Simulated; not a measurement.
# SiC/MgB2: a contact from a semiconductor to a metal, part 2 of 5

Aim: where the metal's Fermi level sits in the semiconductor's gap in SiC/MgB2, and what the stack passes. The semiconductor is SiC zinc blende(111), undoped, with its far face capped by hydrogen, and the metal is MgB2 AlB2(0001), in direct contact. After relaxation the nearest pair at the metal is B–Si at 2.68 Å, at a slant, too long for a bond. The common net has a side of 3.097 Å, which strains the semiconductor by +0.0 % and the metal by +0.9 %, against typed lattice constants near PBE's. The first steps treat the bulk crystals alone.

PBE DFT, plane waves, PAW files (the session's first sound run).

So far. Step 2 (Layer spacing of the electrode, 6 atoms, electrode SiC …): Little changed from the start: no atom moved by 0.005 Å and no cell edge by 0.1 %.

**4. Relaxation**

System of this step: SiC/MgB2. The cell holds 21 atoms: 6 C, 6 Si, 6 B, 2 Mg and 1 H. Cell: a = 3.097 Å, b = 3.097 Å, c = 37.416 Å, α = 90.0°, β = 90.0°, γ = 120.0°. Vacuum lies along c.

The bonds at the contact set its dipole, and with it the barrier heights, so the interface is relaxed first in a short slab. The dipole correction removes the field between the unlike outer faces.

Contents of input.yaml:

```yaml
crystal:
  lattice:
    - [3.097, 0.0, 0.0]
    - [-1.5485, 2.6820806755, 0.0]
    - [0.0, 0.0, 37.416438406]
  atoms:
    - { symbol: C, position: [0.0, 0.0, 0.2138097676] }
    - { symbol: Si, position: [0.33333333, 0.66666667, 0.2307065333] }
    - { symbol: C, position: [0.33333333, 0.66666667, 0.2813968302] }
    - { symbol: Si, position: [0.66666667, 0.33333333, 0.2982935959] }
    - { symbol: C, position: [0.66666667, 0.33333333, 0.3489838929] }
    - { symbol: Si, position: [0.0, 0.0, 0.3658806586] }
    - { symbol: C, position: [0.0, 0.0, 0.4171950028] }
    - { symbol: Si, position: [0.33333333, 0.66666667, 0.4340917684] }
    - { symbol: C, position: [0.33333333, 0.66666667, 0.4847820654] }
    - { symbol: Si, position: [0.66666667, 0.33333333, 0.5016788311] }
    - { symbol: C, position: [0.66666667, 0.33333333, 0.5523691281] }
    - { symbol: Si, position: [0.0, 0.0, 0.5692658937] }
    - { symbol: B, position: [0.33333333, 0.66666667, 0.5986647368] }
    - { symbol: B, position: [0.66666667, 0.33333333, 0.5986647368] }
    - { symbol: Mg, position: [0.0, 0.0, 0.6455461107] }
    - { symbol: B, position: [0.33333333, 0.66666667, 0.6924274846] }
    - { symbol: B, position: [0.66666667, 0.33333333, 0.6924274846] }
    - { symbol: Mg, position: [0.0, 0.0, 0.7393088585] }
    - { symbol: B, position: [0.33333333, 0.66666667, 0.7861902324] }
    - { symbol: B, position: [0.66666667, 0.33333333, 0.7861902324] }
    - { symbol: H, position: [0.0, 0.0, 0.1844109246] }
kpoints:
  mp_grid: { grid: [8, 8, 1] }
scf:
  occupations: { method: fermi_dirac, width: 0.1 }
  max_iter: 150
hamiltonian:
  xc: pbe
efield:
  axis: 3
  dipole_correction: true
relax:
  f_tol: 0.04
  max_steps: 60
output:
  forces: true
```

Launch:

```
$ dft run input.yaml --threads 4 --pin off --max-ram 10240MiB --backend cpu --events-out ev --progress --plain --runs-dir out
```

Numbers of over 12 decimals in the logs are rounded to 6 here.

The log of the run:

```text
[...]
Crystal: 21 atoms, lattice volume = 310.796 Å³
Basis set: ecut = 420 eV, 6041 PW (Γ), exchange–correlation on 48×48×512 points (8 copies of the dense FFT grid, shifted against one another)
Bands: 65, of which v1, the nominal top of the filled ones, is band 44 counted from 1 (43 counted from 0)
Symmetry: 6 space group operations
[...]
k-points: 10 of 64 (time reversal used)
[...]
SCF iter   1: F=—  HF=-10116.860925 eV  |F-HF|=—  |Δ(HF+E_count)|=         —  Δρ=6.42e-3  dr2=1.34e0  ethr=1.77e-3  p=-0.149 e·Å  D=-8.66e-2 V/Å  ΔV_dip=3.24 eV  dr2_dipole=1.57e-2  V_vac-E_F(+/−)=6.06/2.82 eV  ⟨swp⟩=8.4  Hψ=3759  notcnv=0  defer=72
efield: sawtooth ramp at fractional position 0.9353 (placed from the atoms, in the widest stretch of the axis that holds none; the zero of the levels goes with the place), width 0.1000; the density the first Hamiltonian is built on has a dipole p = -0.149 e·Å; the dipole correction subtracts the counter field D = -8.66e-2 V/Å, which shifts the + side's vacuum level by +3.24 eV against the − side's; the planar-averaged density in the ramp window peaks in size at 6.0e-5 e/Å³
[...]
SCF iter   2: F=—  HF=-10119.135619 eV  |F-HF|=—  |Δ(HF+E_count)|=    2.27e0  Δρ=3.48e-2  dr2=1.79e2  ethr=1.55e-3  p=0.098 e·Å  D=5.70e-2 V/Å  ΔV_dip=-2.13 eV  dr2_dipole=2.14e2  V_vac-E_F(+/−)=5.22/7.35 eV  ⟨swp⟩=3.4  Hψ=1045  notcnv=0  defer=116  recentre
[...]
SCF iter  13: F=-10116.731764 eV  HF=-10116.731766 eV  |F-HF|=1.92e-6  |Δ(HF+E_count)|=   3.81e-6  Δρ=2.81e-5  dr2=3.35e-6  ethr=4.60e-8  p=-0.138 e·Å  D=-8.04e-2 V/Å  ΔV_dip=3.01 eV  dr2_dipole=8.86e-9  V_vac-E_F(+/−)=5.79/2.78 eV  ⟨swp⟩=5.0  Hψ=2154  notcnv=0
SCF 1 converged in 13 iterations: F = -10116.731764 eV  dr2 = 3.35e-6
[...]
relax step   1: F+E_penalty+E_count = -10116.73176421 eV  Δ(F+E_penalty+E_count) = +0.000e0 eV  max|allowed force component| = 5.147e0 eV/Å  Δτ_max = 0.0000 Å  (13 SCF iters, dr2 threshold 4.00e-5 eV, accepted)
[...]
SCF iter   1: F=—  HF=-10118.439447 eV  |F-HF|=—  |Δ(HF+E_count)|=         —  Δρ=1.63e-2  dr2=2.95e0  ethr=3.10e-3  p=-0.138 e·Å  D=-8.04e-2 V/Å  ΔV_dip=3.01 eV  dr2_dipole=3.08e-1  V_vac-E_F(+/−)=5.78/2.77 eV  ⟨swp⟩=4.8  Hψ=2119  notcnv=0  defer=74
efield: sawtooth ramp at fractional position 0.9353 (handed on by an earlier solve), width 0.1000; the density the first Hamiltonian is built on has a dipole p = -0.138 e·Å; the dipole correction subtracts the counter field D = -8.04e-2 V/Å, which shifts the + side's vacuum level by +3.01 eV against the − side's; the planar-averaged density in the ramp window peaks in size at 1.1e-5 e/Å³
[...]
SCF iter   2: F=—  HF=-10118.398106 eV  |F-HF|=—  |Δ(HF+E_count)|=   4.13e-2  Δρ=1.19e-2  dr2=2.31e0  ethr=3.10e-3  p=-0.128 e·Å  D=-7.46e-2 V/Å  ΔV_dip=2.79 eV  dr2_dipole=8.27e-2  V_vac-E_F(+/−)=6.07/3.28 eV  ⟨swp⟩=3.0  Hψ=1226  notcnv=0  defer=103
[...]
SCF iter   8: F=-10118.061164 eV  HF=-10118.061179 eV  |F-HF|=1.46e-5  |Δ(HF+E_count)|=   1.13e-5  Δρ=4.65e-5  dr2=2.10e-5  ethr=9.95e-8  p=-0.142 e·Å  D=-8.29e-2 V/Å  ΔV_dip=3.10 eV  dr2_dipole=3.38e-7  V_vac-E_F(+/−)=5.78/2.68 eV  ⟨swp⟩=4.0  Hψ=1762  notcnv=0
SCF 2 converged in 8 iterations: F = -10118.061164 eV  dr2 = 2.10e-5
relax step   2: F+E_penalty+E_count = -10118.06116423 eV  Δ(F+E_penalty+E_count) = -1.329e0 eV  max|allowed force component| = 3.111e0 eV/Å  Δτ_max = 0.1629 Å  (8 SCF iters, dr2 threshold 1.00e-4 eV, accepted)
[...]
SCF iter   7: F=-10118.804630 eV  HF=-10118.804647 eV  |F-HF|=1.78e-5  |Δ(HF+E_count)|=   5.72e-7  Δρ=3.25e-5  dr2=1.52e-5  ethr=1.15e-7  p=-0.146 e·Å  D=-8.49e-2 V/Å  ΔV_dip=3.18 eV  dr2_dipole=4.74e-6  V_vac-E_F(+/−)=5.81/2.64 eV  ⟨swp⟩=3.1  Hψ=2317  notcnv=0
SCF 3 converged in 7 iterations: F = -10118.804630 eV  dr2 = 1.52e-5
relax step   3: F+E_penalty+E_count = -10118.80462966 eV  Δ(F+E_penalty+E_count) = -7.435e-1 eV  max|allowed force component| = 1.948e0 eV/Å  Δτ_max = 0.1948 Å  (7 SCF iters, dr2 threshold 1.00e-4 eV, accepted)
[...]
relax step   4: F+E_penalty+E_count = -10119.32159102 eV  Δ(F+E_penalty+E_count) = -5.170e-1 eV  max|allowed force component| = 1.513e0 eV/Å  Δτ_max = 0.2000 Å  (9 SCF iters, dr2 threshold 1.00e-4 eV, accepted)
[...]
relax step   5: F+E_penalty+E_count = -10119.45997374 eV  Δ(F+E_penalty+E_count) = -1.384e-1 eV  max|allowed force component| = 1.516e0 eV/Å  Δτ_max = 0.0893 Å  (10 SCF iters, dr2 threshold 1.00e-4 eV, accepted)
[...]
relax step   6: F+E_penalty+E_count = -10119.76493257 eV  Δ(F+E_penalty+E_count) = -3.050e-1 eV  max|allowed force component| = 5.939e-1 eV/Å  Δτ_max = 0.2000 Å  (11 SCF iters, dr2 threshold 1.00e-4 eV, accepted)
[...]
relax step   7: F+E_penalty+E_count = -10119.80126398 eV  Δ(F+E_penalty+E_count) = -3.633e-2 eV  max|allowed force component| = 6.076e-1 eV/Å  Δτ_max = 0.1022 Å  (11 SCF iters, dr2 threshold 5.41e-5 eV, accepted)
[...]
relax step   8: F+E_penalty+E_count = -10119.81374992 eV  Δ(F+E_penalty+E_count) = -1.249e-2 eV  max|allowed force component| = 1.097e-1 eV/Å  Δτ_max = 0.0228 Å  (6 SCF iters, dr2 threshold 5.66e-5 eV, accepted)
SCF iter   1: F=—  HF=-10119.817449 eV  |F-HF|=—  |Δ(HF+E_count)|=         —  Δρ=1.44e-3  dr2=2.13e-2  ethr=2.03e-4  p=-0.119 e·Å  D=-6.95e-2 V/Å  ΔV_dip=2.60 eV  dr2_dipole=2.30e-3  V_vac-E_F(+/−)=5.84/3.24 eV  ⟨swp⟩=2.4  Hψ=1193  notcnv=0  defer=119
[...]
SCF iter   9: F=-10119.815145 eV  HF=-10119.815145 eV  |F-HF|=6.83e-8  |Δ(HF+E_count)|=   3.75e-7  Δρ=2.73e-6  dr2=2.31e-8  ethr=1.15e-10  p=-0.120 e·Å  D=-6.97e-2 V/Å  ΔV_dip=2.61 eV  dr2_dipole=1.90e-12  V_vac-E_F(+/−)=5.84/3.23 eV  ⟨swp⟩=5.0  Hψ=2150  notcnv=0
SCF 9 converged in 9 iterations: F = -10119.815145 eV  dr2 = 2.31e-8
relax step   9: F+E_penalty+E_count = -10119.81514506 eV  Δ(F+E_penalty+E_count) = -1.395e-3 eV  max|allowed force component| = 1.754e-2 eV/Å  Δτ_max = 0.0170 Å  (9 SCF iters, accepted)
SCF converged after 9 iterations
Free energy (F): -10119.815145 eV
[...]
Internal energy: -10119.733160 eV  (E = F + TS)
E sigma→0 (E₀):  -10119.774152 eV
Entropy (-TS):   -0.081985 eV (-3.904 meV/atom)
Fermi energy:    4.700817 eV
Dipole field:    D = -0.069721 V/Å  (p = -0.119750 e·Å, saw-weighted, corrected)
Work function:   Φ+ = 5.8363 eV   Φ− = 3.2277 eV
Levels:          The Fermi level and band energies are counted from a zero that moves with the ramp; work functions are not
[...]
--- Forces (eV/Å), atoms counted from 1 ---
  atom   1  C     -0.00000000     0.00000000    -0.00090801
  atom   2  Si     0.00000000    -0.00000000    -0.00257845
  atom   3  C     -0.00000000     0.00000000     0.00153008
  atom   4  Si     0.00000000    -0.00000000     0.00155755
  atom   5  C     -0.00000000     0.00000000    -0.00769456
  atom   6  Si     0.00000000    -0.00000000     0.00540331
  atom   7  C     -0.00000000     0.00000000    -0.00719565
  atom   8  Si     0.00000000    -0.00000000     0.00460682
  atom   9  C     -0.00000000     0.00000000    -0.00342430
  atom  10  Si     0.00000000    -0.00000000    -0.00329718
  atom  11  C     -0.00000000     0.00000000     0.01753287
  atom  12  Si     0.00000000    -0.00000000     0.00372993
  atom  13  B     -0.00000000     0.00000000    -0.01414185
  atom  14  B      0.00000000    -0.00000000    -0.01292406
  atom  15  Mg     0.00000000    -0.00000000     0.00857130
  atom  16  B     -0.00000000     0.00000000    -0.00203705
  atom  17  B      0.00000000    -0.00000000     0.01056311
  atom  18  Mg     0.00000000    -0.00000000    -0.00229152
  atom  19  B     -0.00000000     0.00000000     0.01444776
  atom  20  B      0.00000000    -0.00000000    -0.01047322
  atom  21  H      0.00000000    -0.00000000    -0.00115527
  max |Σ_I F_I| component: 1.78e-4 eV/Å
--- Relaxed structure (9 steps of the walk, 9 accepted, 0 SCFs on fresh bases) ---
  F+E_penalty+E_count = -10119.81514506 eV   max|allowed force component| = 1.754e-2 eV/Å
  atoms:
    - { symbol: C, position: [-1.1581869988716689e-17, 0, 0.205175] }
    - { symbol: Si, position: [0.333333, 0.666667, 0.221107] }
    - { symbol: C, position: [0.333333, 0.666667, 0.271757] }
    - { symbol: Si, position: [0.666667, 0.333333, 0.288682] }
    - { symbol: C, position: [0.666667, 0.333333, 0.339359] }
    - { symbol: Si, position: [-1.2927907801460932e-17, 0, 0.356242] }
    - { symbol: C, position: [-1.3768097301040475e-17, 0, 0.406930] }
    - { symbol: Si, position: [0.333333, 0.666667, 0.423800] }
    - { symbol: C, position: [0.333333, 0.666667, 0.474501] }
    - { symbol: Si, position: [0.666667, 0.333333, 0.491328] }
    - { symbol: C, position: [0.666667, 0.333333, 0.542088] }
    - { symbol: Si, position: [-1.1446538745231315e-17, 0, 0.560732] }
    - { symbol: B, position: [0.333333, 0.666667, 0.614070] }
    - { symbol: B, position: [0.666667, 0.333333, 0.614787] }
    - { symbol: Mg, position: [2.1127356149189252e-17, 0, 0.661297] }
    - { symbol: B, position: [0.333333, 0.666667, 0.708408] }
    - { symbol: B, position: [0.666667, 0.333333, 0.707876] }
    - { symbol: Mg, position: [2.210509381473256e-17, 0, 0.755789] }
    - { symbol: B, position: [0.333333, 0.666667, 0.801177] }
    - { symbol: B, position: [0.666667, 0.333333, 0.801563] }
    - { symbol: H, position: [-1.1796493131547458e-17, 0, 0.175616] }
```

Wall time 44 s (4 threads of Arm Neoverse V2, shared host); peak memory 0.8 GiB; 2.8 min of CPU time.

Step by step:

```
step  energy less that of the first step (eV)  largest force component (eV/Å)
   1                                   0.0000                          5.1467
   2                                  -1.3294                          3.1107
   3                                  -2.0729                          1.9481
   4                                  -2.5898                          1.5131
   5                                  -2.7282                          1.5161
   6                                  -3.0332                          0.5939
   7                                  -3.0695                          0.6076
   8                                  -3.0820                          0.1097
   9                                  -3.0834                          0.0175
```

The run keeps the 6 symmetry operations that it works with, so distortions that break them were not tested.

The atoms that moved most (Å):

```
atom     dx     dy     dz  length
Mg18  0.000  0.000  0.617   0.617
 B14  0.000  0.000  0.603   0.603
 B16  0.000  0.000  0.598   0.598
Mg15  0.000  0.000  0.589   0.589
 B17  0.000  0.000  0.578   0.578
 B13  0.000  0.000  0.576   0.576
 B20  0.000  0.000  0.575   0.575
 B19  0.000  0.000  0.561   0.561
```

Final coordinates:

```cif
data_structure
_symmetry_space_group_name_H-M 'P 1'
_symmetry_Int_Tables_number 1
_cell_length_a 3.0970
_cell_length_b 3.0970
_cell_length_c 37.4164
_cell_angle_alpha 90.000
_cell_angle_beta 90.000
_cell_angle_gamma 120.000
_cell_volume 310.80
loop_
_atom_site_label
_atom_site_type_symbol
_atom_site_fract_x
_atom_site_fract_y
_atom_site_fract_z
_atom_site_occupancy
C1 C 0.00000 0.00000 0.20518 1
Si2 Si 0.33333 0.66667 0.22111 1
C3 C 0.33333 0.66667 0.27176 1
Si4 Si 0.66667 0.33333 0.28868 1
C5 C 0.66667 0.33333 0.33936 1
Si6 Si 0.00000 0.00000 0.35624 1
C7 C 0.00000 0.00000 0.40693 1
Si8 Si 0.33333 0.66667 0.42380 1
C9 C 0.33333 0.66667 0.47450 1
Si10 Si 0.66667 0.33333 0.49133 1
C11 C 0.66667 0.33333 0.54209 1
Si12 Si 0.00000 0.00000 0.56073 1
B13 B 0.33333 0.66667 0.61407 1
B14 B 0.66667 0.33333 0.61479 1
Mg15 Mg 0.00000 0.00000 0.66130 1
B16 B 0.33333 0.66667 0.70841 1
B17 B 0.66667 0.33333 0.70788 1
Mg18 Mg 0.00000 0.00000 0.75579 1
B19 B 0.33333 0.66667 0.80118 1
B20 B 0.66667 0.33333 0.80156 1
H21 H 0.00000 0.00000 0.17562 1
```

Numbers from this step:

* free energy: -10119.8151 eV
* Fermi energy: 4.701 eV
* work function, upper face: 5.836 eV
* work function, lower face: 3.228 eV
* dipole moment: -0.1198 e·Å
* dipole field: -0.06972 V/Å

The largest force component on a free atom ends at 0.018 eV/Å. The work functions of the outer faces are 3.23 and 5.84 eV.

[end of part 2 of 5]

[Logs are printed without paths, hosts, clocks, repeated set-up lines and the standing remarks that a program may print on its own settings, such as how far it seeks lower states.]

[Hosts, paths, dates, database ids (printed as entryN), source tags and the programs' standing remarks are cut or masked in the printed files.]
